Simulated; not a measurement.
## TiO2(110) slab (48 atoms): support functions against a reference

The cell holds 48 atoms: 16 Ti and 32 O. Its edges and angles: a = 5.918 Å, b = 6.497 Å, c = 24.279 Å, α = 90.0°, β = 90.0°, γ = 90.0°. It derives from TiO2 (rutile). rutile TiO2 (cell 4.594, 4.594, 2.959, 90, 90, 90), (110) slab of 4 repeat layers, 2 x 1 surface cells, 12 A of vacuum; every coordinate displaced by a Gaussian of 0.02 A. Vacuum lies along c.

| Quantity | Value |
| --- | --- |
| method | Kohn-Sham DFT, PBE, PAW (set soft_2), plane waves (and 2 further levels or steps) |
| program | unnamed code |
| settings of one run | cutoff 420 eV, 2×2×1 k-mesh, fixed occupations, threads 4, repeats 1×1×1, PAW set soft 2 |
| cost | 13 runs, 36 min in all on 4 threads of Arm Neoverse V2, shared host (the runs of this entry) |
| notes | The program’s warnings: xc potential rough in thin density. The potential stands 6.99 eV above the highest filled level over the upper face and 6.96 eV under the lower one, a reading of the ionisation potential at this level on the run’s k-points, but a rough one: there is no dipole correction, and the values are taken inside the vacuum, not at the faces. The geometry was built by rule, was displaced at random and isn’t relaxed at this level: its force components are 1.2 eV/Å r.m.s. Beside vacuum, support functions can miss their usual error bounds without a warning. |
| free energy per atom | -1212.7337 eV/atom |
| r.m.s. force component | 1.153 eV/Å |
| spacing of highest filled and lowest empty level | 1.238 eV |
| potential in mid-vacuum, over the Fermi level | 6.977 eV |
| wall time of the 11 DFT runs | 36 min |

Against plane waves at 750 eV, the forces differ by 0.33 meV/Å (0.028 %) with support functions medium. At 48 atoms the fastest of the runs at a preset level, support functions low, takes 2.1 times the time of plane waves, in 16 SCF cycles against 12.

[Hosts, paths, dates, database ids (printed as entryN), source tags and the programs' standing remarks are cut or masked in the printed files.]
